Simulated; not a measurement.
# Simulated STM of Ag(211), part 2 of 3

What would an STM show on Ag(211) at several biases?

Plane-wave DFT, PBE-D3(BJ), built-in PAW (the session's first sound run).

So far, work function, upper face (eV): step 2 (relaxation) 4.26.

### Step 3. Images and spectra

This step: plane-wave DFT, PBE-D3(BJ), built-in PAW; Tersoff-Hamann images.

In the Tersoff-Hamann model the current follows the density of the states between the Fermi level and the bias, at the tip's place. That density is a faint tail, so the mesh is dense, empty bands are added and converged tightly, and narrow windows give the spectrum.

input.yaml

```yaml
crystal:
  lattice:
    - [2.89206674, 0.0, 0.0]
    - [0.0, 7.0840878, 0.0]
    - [0.0, 0.0, 25.34867754]
  atoms:
    - { symbol: Ag, position: [0.5, 0.0, 0.3353232131] }
    - { symbol: Ag, position: [0.0, 0.66666667, 0.3682585705] }
    - { symbol: Ag, position: [0.5, 0.33333333, 0.4011939278] }
    - { symbol: Ag, position: [0.0, 0.0010630132, 0.4333810363] }
    - { symbol: Ag, position: [0.5, 0.6637974181, 0.4668410435] }
    - { symbol: Ag, position: [0.0, 0.3285973762, 0.5002555048] }
    - { symbol: Ag, position: [0.5, -0.0050338721, 0.5313936382] }
    - { symbol: Ag, position: [0.0, 0.6570611126, 0.5640918309] }
    - { symbol: Ag, position: [0.5, 0.3242111615, 0.6004478441] }
    - { symbol: Ag, position: [0.0, -0.0056872141, 0.6302190391] }
    - { symbol: Ag, position: [0.5, 0.6622482696, 0.6602269241] }
kpoints:
  mp_grid: { grid: [20, 10, 1] }
hamiltonian:
  xc: pbe
  dispersion: d3bj
scf:
  occupations: { method: fermi_dirac, width: 0.05 }
  convergence: { dr2_threshold: 1.0e-09 }
  n_extra_bands: 23
efield:
  axis: 3
  dipole_correction: true
  ramp_position: 0.97
  ramp_width: 0.06
output:
  band_densities:
    - { e_range: [-0.1, 0] }
    - { e_range: [-0.5, 0] }
    - { e_range: [-1.0, 0] }
    - { e_range: [0, 0.1] }
    - { e_range: [0, 0.5] }
    - { e_range: [0, 1.0] }
    - { e_range: [-2.0, -1.8] }
    - { e_range: [-1.8, -1.6] }
    - { e_range: [-1.6, -1.4] }
    - { e_range: [-1.4, -1.2] }
    - { e_range: [-1.2, -1.0] }
    - { e_range: [-1.0, -0.8] }
    - { e_range: [-0.8, -0.6] }
    - { e_range: [-0.6, -0.4] }
    - { e_range: [-0.4, -0.2] }
    - { e_range: [-0.2, 0.0] }
    - { e_range: [0.0, 0.2] }
    - { e_range: [0.2, 0.4] }
    - { e_range: [0.4, 0.6] }
    - { e_range: [0.6, 0.8] }
    - { e_range: [0.8, 1.0] }
    - { e_range: [1.0, 1.2] }
    - { e_range: [1.2, 1.4] }
    - { e_range: [1.4, 1.6] }
    - { e_range: [1.6, 1.8] }
    - { e_range: [1.8, 2.0] }
  band_residual_tolerance: 0.0001
  dos: { projected: true, e_range: [-5, 4] }
  write_potential: true
  write_density: true
  volumetric_format: npy
```

On the command line:

```bash
> dft run input.yaml --threads 4 --pin off --max-ram 6144MiB --backend cpu --events-out ev --progress --plain --runs-dir out
```

Numbers of over 12 decimals in the logs are rounded to 6 here.

What it wrote:

```text
[...]
Crystal: 11 atoms, lattice volume = 519.335 Å³
Basis set: ecut = 420 eV, 10131 PW (Γ)
Bands: 128, of which v1, the nominal top of the filled ones, is band 105 counted from 1 (104 counted from 0)
Symmetry: 2 space group operations
[...]
k-points: 66 of 200 (time reversal used)
[...]
SCF iter   1: F=—  HF=-83498.640677 eV  |F-HF|=—  |Δ(HF+E_count)|=         —  Δρ=9.20e-4  dr2=7.02e-3  ethr=1.77e-3  p=-0.005 e·Å  D=-1.63e-3 V/Å  ΔV_dip=0.04 eV  dr2_dipole=1.23e-4  V_vac-E_F(+/−)=4.23/4.19 eV  ⟨swp⟩=6.8  Hψ=34163  notcnv=0  defer=567
[...]
SCF iter   9: F=-83498.653378 eV  HF=-83498.653378 eV  |F-HF|=1.75e-10  |Δ(HF+E_count)|=   3.97e-9  Δρ=2.83e-7  dr2=5.08e-10  ethr=1.00e-12  p=-0.003 e·Å  D=-1.12e-3 V/Å  ΔV_dip=0.03 eV  dr2_dipole=1.24e-15  V_vac-E_F(+/−)=4.30/4.27 eV  ⟨swp⟩=18.2  Hψ=39114  notcnv=0
SCF 1 converged in 9 iterations: F = -83498.653378 eV  dr2 = 5.08e-10
[...]
WARN: The output density's exchange-correlation potential varies sharply where the density is thin. Do not read a vacuum level from v_tot or v_xc, or from such a field of the output density. On a cell that repeats whose density bears no net charge and no dipole along the vacuum's axis use v_es (v_loc + v_h of the components); under efield.dipole_correction with no amplitude use v_es + v_field, which holds any externa [...]
SCF converged after 9 iterations
Free energy (F): -83498.653378 eV
[...]
Internal energy: -83498.632090 eV  (E = F + TS)
E sigma→0 (E₀):  -83498.642734 eV
Entropy (-TS):   -0.021288 eV (-1.935 meV/atom)
Fermi energy:    3.553317 eV
Dipole field:    D = -0.001123 V/Å  (p = -0.003224 e·Å, saw-weighted, corrected)
Work function:   Φ+ = 4.3000 eV   Φ− = 4.2716 eV
[...]
--- Band table (eV; the first three rows and the last of 66) ---
  k-point 0: bands = [... 101 lower, 0.7928, 0.9365, 1.2271, 2.1412, 2.2530, 2.8026, 3.9475, 4.0424, ... 19 higher]
  k-point 1: bands = [... 101 lower, 0.7853, 0.7910, 1.6552, 1.7088, 2.4115, 3.1234, 3.4860, 4.3310, ... 19 higher]
  k-point 2: bands = [... 101 lower, 0.7445, 0.7647, 1.2300, 2.2409, 2.4417, 3.0164, 3.8426, 4.4088, ... 19 higher]
  k-point 65: bands = [... 101 lower, 3.6841, 3.8023, 4.1349, 4.1578, 4.6784, 5.1259, 5.8662, 6.5043, ... 19 higher]
--- Band densities, each state counted as filled ---
  window                                       electrons  max residual (eV)  cut levels
  e_range: [-0.1, 0]                            0.170000             1.6e-6           0
  e_range: [-0.5, 0]                            1.620000             1.6e-6           0
  e_range: [-1, 0]                              2.870000             1.7e-6           0
  e_range: [0, 0.1]                             0.300000             6.8e-6           0
  e_range: [0, 0.5]                             1.770000             4.5e-5           0
  e_range: [0, 1]                               3.480000             4.9e-5           0
  e_range: [-2, -1.8]                           0.330000             1.8e-6           0
  e_range: [-1.8, -1.6]                         0.600000             1.9e-6           0
  e_range: [-1.6, -1.4]                         0.350000             1.9e-6           0
  e_range: [-1.4, -1.2]                         0.770000             2.0e-6           0
  e_range: [-1.2, -1]                           0.480000             1.7e-6           0
  e_range: [-1, -0.8]                           0.480000             1.7e-6           0
  e_range: [-0.8, -0.6]                         0.390000             1.6e-6           0
  e_range: [-0.6, -0.4]                         0.690000             1.6e-6           0
  e_range: [-0.4, -0.2]                         0.720000             1.6e-6           0
  e_range: [-0.2, 0]                            0.590000             1.6e-6           0
  e_range: [0, 0.2]                             0.590000             4.4e-5           0
  e_range: [0.2, 0.4]                           0.750000             4.5e-5           0
  e_range: [0.4, 0.6]                           0.620000             4.4e-5           0
  e_range: [0.6, 0.8]                           0.510000             4.8e-5           0
  e_range: [0.8, 1]                             1.010000             4.9e-5           0
  e_range: [1, 1.2]                             0.700000             3.4e-5           0
  e_range: [1.2, 1.4]                           0.760000             3.4e-5           0
  e_range: [1.4, 1.6]                           0.750000             3.3e-5           0
  e_range: [1.6, 1.8]                           0.730000             2.6e-5           0
  e_range: [1.8, 2]                             0.500000             3.1e-5           0
```

It took 2.2 min on 4 threads of Intel Xeon Platinum 8488C (Sapphire Rapids), shared host; peak memory 4.5 GiB; 8.8 min of CPU time.

This step gave:

| Item | Value |
| --- | --- |
| energy at zero smearing | -83498.6427 eV |
| work function, upper face | 4.300 eV |
| work function, lower face | 4.272 eV |
| dipole along the normal | -0.003224 e·Å |
| decay constant at -0.1 V | 1.114 Å⁻¹ |
| decay constant at -0.5 V | 1.135 Å⁻¹ |
| decay constant at -1 V | 1.148 Å⁻¹ |
| decay constant at +0.1 V | 1.107 Å⁻¹ |
| decay constant at +0.5 V | 1.102 Å⁻¹ |
| decay constant at +1 V | 1.007 Å⁻¹ |
| step between the vacuum levels | 0.02848 eV |

Tip height over the top atom over a1 and a2. Constant current at the density 7.030e-06 e/Å^3, sample bias +0.1 V.

Values in Å, 12 rows by 16 columns, each cell a mean:
```
3.59 3.59 3.59 3.59 3.59 3.59 3.59 3.59 3.59 3.59 3.59 3.59 3.59 3.59 3.59 3.59
3.65 3.65 3.65 3.65 3.66 3.66 3.66 3.66 3.66 3.66 3.66 3.66 3.66 3.65 3.65 3.65
3.68 3.68 3.68 3.68 3.69 3.69 3.69 3.69 3.69 3.69 3.69 3.69 3.69 3.68 3.68 3.68
3.66 3.66 3.66 3.66 3.67 3.67 3.67 3.67 3.67 3.67 3.67 3.67 3.67 3.66 3.66 3.66
3.59 3.59 3.59 3.59 3.60 3.60 3.60 3.60 3.60 3.60 3.60 3.60 3.60 3.59 3.59 3.59
3.46 3.46 3.47 3.47 3.47 3.48 3.48 3.48 3.48 3.48 3.48 3.48 3.47 3.47 3.47 3.46
3.32 3.32 3.32 3.32 3.33 3.33 3.33 3.34 3.34 3.34 3.33 3.33 3.33 3.32 3.32 3.32
3.21 3.21 3.21 3.21 3.21 3.22 3.22 3.22 3.22 3.22 3.22 3.22 3.21 3.21 3.21 3.21
3.19 3.19 3.19 3.19 3.20 3.20 3.20 3.20 3.20 3.20 3.20 3.20 3.20 3.19 3.19 3.19
3.27 3.27 3.27 3.27 3.27 3.27 3.27 3.27 3.27 3.27 3.27 3.27 3.27 3.27 3.27 3.27
3.39 3.39 3.39 3.39 3.38 3.38 3.38 3.38 3.38 3.38 3.38 3.38 3.38 3.39 3.39 3.39
3.50 3.50 3.50 3.50 3.50 3.49 3.49 3.49 3.49 3.49 3.49 3.49 3.50 3.50 3.50 3.50
```
Columns: a1 from 0 to 0.95; rows upwards: a2 from 0 to 0.958.

Tip height over the top atom over a1 and a2. Constant current at the density 3.508e-05 e/Å^3, sample bias +0.5 V.

Ten even steps from '_' (3.13 Å) to '@' (3.73 Å):
```
++++++******************************++++
**********######################********
########################################
%%%%%%%%%%%%%%%%%%%%%%%%%%%%%%%%%%%%%%%%
@@@@@@@@@@@@@@@@@@@@@@@@@@@@@@@@@@@@@@@@
@@@@@@@@@@@@@@@@@@@@@@@@@@@@@@@@@@@@@@@@
@@@@@@@@@@@@@@@@@@@@@@@@@@@@@@@@@@@@@@@@
@@@@@@@@@@@@@@@@@@@@@@@@@@@@@@@@@@@@@@@@
@@@@@@@@@@@@@@@@@@@@@@@@@@@@@@@@@@@@@@@@
%%%%%%%%%%%%%%%%%%%%%%%%%%%%%%%%%%%%%%%%
########################################
****************************************
========++++++++++++++++++++++++++======
----------------------------------------
........::::::::::::::::::::::::::......
________________________________________
________________________________________
________________________________________
________________________________________
..................______................
::::..................................::
::::::::::::::::::::::::::::::::::::::::
----------------------------------------
========================================
```
Columns: a1 from 0 to 0.95; rows upwards: a2 from 0 to 0.958.

Tip height over the top atom over a1 and a2. Constant current at the density 4.400e-06 e/Å^3, sample bias -0.1 V.

Values in Å, 12 rows by 16 columns, each cell a mean:
```
3.51 3.51 3.51 3.51 3.51 3.51 3.51 3.51 3.51 3.51 3.51 3.51 3.51 3.51 3.51 3.51
3.60 3.60 3.60 3.61 3.61 3.61 3.61 3.61 3.62 3.61 3.61 3.61 3.61 3.61 3.60 3.60
3.67 3.67 3.67 3.67 3.68 3.68 3.68 3.69 3.69 3.69 3.68 3.68 3.68 3.67 3.67 3.67
3.68 3.68 3.69 3.69 3.70 3.70 3.70 3.71 3.71 3.71 3.70 3.70 3.69 3.69 3.69 3.68
3.64 3.64 3.64 3.65 3.66 3.66 3.67 3.67 3.67 3.67 3.67 3.66 3.65 3.65 3.64 3.64
3.54 3.54 3.55 3.55 3.56 3.56 3.57 3.57 3.57 3.57 3.57 3.56 3.56 3.55 3.54 3.54
3.40 3.40 3.41 3.41 3.42 3.42 3.43 3.43 3.43 3.43 3.43 3.42 3.42 3.41 3.40 3.40
3.27 3.27 3.27 3.27 3.28 3.28 3.29 3.29 3.29 3.29 3.29 3.28 3.28 3.27 3.27 3.27
3.20 3.20 3.20 3.21 3.21 3.21 3.21 3.21 3.21 3.21 3.21 3.21 3.21 3.21 3.20 3.20
3.23 3.23 3.23 3.23 3.23 3.23 3.23 3.23 3.23 3.23 3.23 3.23 3.23 3.23 3.23 3.23
3.31 3.31 3.31 3.30 3.30 3.30 3.30 3.30 3.30 3.30 3.30 3.30 3.30 3.30 3.31 3.31
3.40 3.40 3.40 3.40 3.40 3.40 3.40 3.40 3.40 3.40 3.40 3.40 3.40 3.40 3.40 3.40
```
Columns: a1 from 0 to 0.95; rows upwards: a2 from 0 to 0.958.

Tip height over the top atom over a1 and a2. Constant current at the density 4.848e-05 e/Å^3, sample bias -1 V.

Ten even steps from '_' (2.99 Å) to '@' (3.76 Å):
```
****************************************
########################################
%%%%%%%%%%%%%%%%%%%%%%%%%%%%%%%%%%%%%%%%
%%%%%%%%%%%%%%%%%%%%%%%%%%%%%%%%%%%%%%%%
@@@@@@@@@@@@@@@@@@@@@@@@@@@@@@@@@@@@@@@@
@@@@@@@@@@@@@@@@@@@@@@@@@@@@@@@@@@@@@@@@
@@@@@@@@@@@@@@@@@@@@@@@@@@@@@@@@@@@@@@@@
@@@@@@@@@@@@@@@@@@@@@@@@@@@@@@@@@@@@@@@@
@@@@@@@@@@@@@@@@@@@@@@@@@@@@@@@@@@@@@@@@
%%%%%%%%%%%%%%@@@@@@@@@@@@@@%%%%%%%%%%%%
##%%%%%%%%%%%%%%%%%%%%%%%%%%%%%%%%%%%%%%
******##############################****
++++++++++++++++++++++++++++++++++++++++
========================================
::::::::::::::::::::::::::::::::::::::::
........................................
________________________________________
________________________________________
________________________________________
________________________________________
........................................
::::::::::::::::::::::::::::::::::::::::
========================================
++++++++++++++++++++++++++++++++++++++++
```
Columns: a1 from 0 to 0.95; rows upwards: a2 from 0 to 0.958.

Density over a1 and a2. Constant height 3.5 Å over the top atom, sample bias +0.5 V.

Ten even steps from '_' (1.68 × 1e-5 e/Å³) to '@' (5.96 × 1e-5 e/Å³):
```
========================================
++++++++++++++++++++++++++++++++++++++++
****************************************
########################################
%%%%%%%%%%%%%%%%%%%%%%%%%%%%%%%%%%%%%%%%
%%@@@@@@@@@@@@@@@@@@@@@@@@@@@@@@@@@@@@@@
@@@@@@@@@@@@@@@@@@@@@@@@@@@@@@@@@@@@@@@@
@@@@@@@@@@@@@@@@@@@@@@@@@@@@@@@@@@@@@@@@
%%%%%%%%%%%%%%%%@@@@@@@@@@%%%%%%%%%%%%%%
########################################
++++++******************************++++
========================================
----------------------------------------
............::::::::::::::::::..........
........................................
________________________________________
________________________________________
________________________________________
________________________________________
________________________________________
________________________________________
........................................
::::::::::::::::::::::::::::::::::::::::
----------------------------------------
```
Columns: a1 from 0 to 0.95; rows upwards: a2 from 0 to 0.958.

Local density of states 4 A over the top atom against energy, zero at the Fermi level; values in e/(Å³ eV):

| energy (eV) | mean over the cell | over Ag (atom 11) |
| --- | --- | --- |
| -1.90 | 2.1e-6 | 3.9e-6 |
| -1.70 | 4.3e-6 | 8.4e-6 |
| -1.50 | 2.8e-6 | 5.4e-6 |
| -1.30 | 7.3e-6 | 1.5e-5 |
| -1.10 | 1.0e-5 | 1.9e-5 |
| -0.90 | 9.9e-6 | 2.0e-5 |
| -0.70 | 7.9e-6 | 1.5e-5 |
| -0.50 | 2.3e-5 | 3.8e-5 |
| -0.30 | 1.9e-5 | 3.3e-5 |
| -0.10 | 1.7e-5 | 2.9e-5 |
| -0.05 | 1.5e-5 | 2.2e-5 |
| 0.05 | 2.3e-5 | 3.2e-5 |
| 0.10 | 2.0e-5 | 2.9e-5 |
| 0.30 | 2.4e-5 | 4.0e-5 |
| 0.50 | 2.6e-5 | 4.5e-5 |
| 0.70 | 3.9e-5 | 7.1e-5 |
| 0.90 | 1.4e-4 | 2.7e-4 |
| 1.10 | 9.7e-5 | 1.7e-4 |
| 1.30 | 1.1e-4 | 2.1e-4 |
| 1.50 | 8.8e-5 | 1.6e-4 |
| 1.70 | 9.3e-5 | 1.6e-4 |
| 1.90 | 7.1e-5 | 1.3e-4 |

States from 0 to 0.5 eV. The planar mean of the window's density by height over the top atom:

| height over the top atom (Å) | planar mean of the window's density (e/Å³) |
| --- | --- |
| 1.50 | 0.00203 |
| 1.75 | 0.00129 |
| 2.00 | 8.0e-4 |
| 2.25 | 4.9e-4 |
| 2.50 | 2.9e-4 |
| 2.75 | 1.7e-4 |
| 3.00 | 1.0e-4 |
| 3.25 | 6.0e-5 |
| 3.50 | 3.5e-5 |
| 3.75 | 2.0e-5 |
| 4.00 | 1.2e-5 |
| 4.25 | 6.7e-6 |
| 4.50 | 3.9e-6 |
| 4.75 | 2.2e-6 |
| 5.00 | 1.3e-6 |
| 5.25 | 7.2e-7 |
| 5.50 | 4.1e-7 |
| 5.75 | 2.3e-7 |
| 6.00 | 1.3e-7 |
| 6.25 | 7.6e-8 |
| 6.50 | 4.3e-8 |
| 6.75 | 2.5e-8 |
| 7.00 | 1.4e-8 |

Projected DOS per atom over height of the atomic layer and energy from the Fermi level. Layers: Ag Ag Ag Ag Ag Ag Ag Ag Ag Ag Ag from below.

Ten even steps from '0' (0.06 states/eV) to '9' (4.91 states/eV), each cell a mean:
```
00000000000
00000000000
00000000000
00000000000
00000000000
00000000000
00000000000
00000000000
00000000000
00000000000
00000000000
00000000000
00000000000
00000000000
00000000000
00000000000
33322222333
88776766788
97655455679
86755445768
77756665777
55656665655
```
Columns: height of the atomic layer (Å) from 8.5 to 16.7 (not evenly spaced); rows upwards: energy from the Fermi level (eV) from -4.97 to 3.92.

Band density in the cb plane at fractional x = 0.500, with atoms of Ag within 0.2 Å of it.

Ten steps, logarithmic in the rise over the least value, from '0' (0.00 × 1e-3 Å⁻³) to '9' (4.89 × 1e-3 Å⁻³), each cell a mean:
```
12346767875334444556898665434556554321000000
11345666654334455556676665434556554321000000
01235666554344556655666665434556654321100000
01234566654444566666666655434556665432100000
01234556654444566776655554434566666432100000
01123456655444567987654444335788676532100000
00123456665444678996554444335799676532100000
00123456666555677875555444445677676432100000
00123456666655566665555555555666765431100000
00112345667665556666665555556777654321000000
00112345677656556666665555567776654321000000
00112345677798755666665557887776543211000000
00112345677899755565665558997776543210000000
00123456677788655566666557887776543210000000
01123456777765555566666556667776543210000000
01234566776655555566666655566766543210000000
01245676666555555555566665566666543210000000
11345776775444444555687765455666543211000000
12346768985433444455799765444566543221000000
```
Columns run along c (16.0 Å, from fractional 0.23 to 0.86 of the cell), rows up along b (7.1 Å). Atoms in or near the plane, at fractional coordinates: Ag at (0.34, 0.00), Ag at (0.40, 0.33), Ag at (0.47, 0.66), Ag at (0.53, 0.99), Ag at (0.60, 0.32), Ag at (0.66, 0.66).

Band density in the cb plane at fractional x = 0.500, with atoms of Ag within 0.2 Å of it.

Ten steps, logarithmic in the rise over the least value, from '0' (0.00 × 1e-2 Å⁻³) to '9' (4.96 × 1e-2 Å⁻³), each cell a mean:
```
01245667975445555555799765555666543211000000
01245665654445555555567555555566554321000000
01234565554445555555555555545556554321000000
01234555555545555555555555444555655421000000
01123455665555556765555555444566665431100000
00123455666555568986555555445798666432100000
00112345666555568986555555545798666432100000
00012345566555566875555555544576665431000000
00012344555555555655555555555556654321000000
00011234555555555555555555556666554311000000
00001234455666555555555556666655443210000000
00001233455788645555555557876655432110000000
00011234455799745555555447996554322100000000
00012334556688645555555547886554321100000000
00123345556666555555555555666554322100000000
01123456655555555555555555555554432100000000
01234566555555555555565555555555432110000000
01245666764455555555687655555665543210000000
01245668986445555555799765555665543210000000
```
Columns run along c (16.0 Å, from fractional 0.23 to 0.86 of the cell), rows up along b (7.1 Å). Atoms in or near the plane, at fractional coordinates: Ag at (0.34, 0.00), Ag at (0.40, 0.33), Ag at (0.47, 0.66), Ag at (0.53, 0.99), Ag at (0.60, 0.32), Ag at (0.66, 0.66).

(Continued in part 3 of 3.)

[Logs are printed without paths, hosts, clocks, repeated set-up lines and the standing remarks that a program may print on its own settings, such as how far it seeks lower states.]

[Hosts, paths, dates, database ids (printed as entryN), source tags and the programs' standing remarks are cut or masked in the printed files.]
